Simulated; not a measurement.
Computed results, one entry a study. Some values are withheld and marked by numbers in brackets.

```
λ, α²F and ρ(T) of TiSiB in the AlB2 type
1.0
     3.44166    0.00000    0.00000
    -1.72083    2.98056    0.00000
     0.00000    0.00000    3.38227
Ti B Si
1 1 1
Direct
  0.00000 0.00000 0.00000
  0.33333 0.66667 0.50000
  0.66667 0.33333 0.50000
# method: DFT PBE, scalar-relativistic, plane waves, PAW; PAW set soft_1
# program: unnamed code
# settings of one run: cutoff 420 eV, 9×9×9 k-mesh, Methfessel-Paxton occupations, smearing width 0.2 eV, 18×18×12 scattering mesh, 3×3×3 q-mesh, PAW set soft 1
# cost: 9 runs, 17 min in all on 4 threads of Arm Neoverse V1, shared host (the runs of this entry)
# notes: The structure was built from a prototype and need not be the compound’s stable phase. The resistivity is not converged: the component that moves most changes by 15 % between the two finest meshes at 300 K. The structure is a hand-built model. At 800 K the mean free path from ρℓ/ρ falls to about 0.67 nm in the direction where it is shortest, a few atomic spacings, where real metals begin to saturate below the Boltzmann values. In the run quoted no mode is imaginary at the wavevectors of the 3×3×3 mesh; wavevectors off that mesh are interpolated. Only scattering by harmonic phonons counts; [rest of the remark cut]
# run: PBE, q 3×3×3, k 9×9×9, scattering 18×18×12
# coupling constant λ: [1]
# log mean phonon energy ħω_log: 19.1 meV
# states at the Fermi level: 0.837 states/eV/spin/cell
# resistivity at 300 K: 46.9, 46.9, 32.4 μΩ cm (xx, yy, zz)
# Drude plasma energy: 5.42, 5.42, 6.41 eV (xx, yy, zz)
# resistivity times mean free path: 8.61, 8.61, 6.63 × 10⁻¹⁶ Ω m² (xx, yy, zz)
# Hall coefficient at 300 K: -10, -10, -7.7 (field along x, y, z) × 10⁻¹¹ m³/C
# change between its two finest scattering meshes: λ 11 %, resistivity at 300 K 15 %
# time of that run: 8.4 min
```

Fill in the bracketed values.

[1] coupling constant λ (TiSiB in the AlB2 type): 1.30. On the last rung that gave a resistivity at the base settings (q 3×3×3, k 9×9×9, scattering 18×18×12), TiSiB in the AlB2 type has λ = 1.3 and a phonon-limited resistivity of 42.1 μΩ cm at 300 K.

[Logs are printed without paths, hosts, clocks, repeated set-up lines and the standing remarks that a program may print on its own settings, such as how far it seeks lower states.]

[Hosts, paths, dates, database ids (printed as entryN), source tags and the programs' standing remarks are cut or masked in the printed files.]
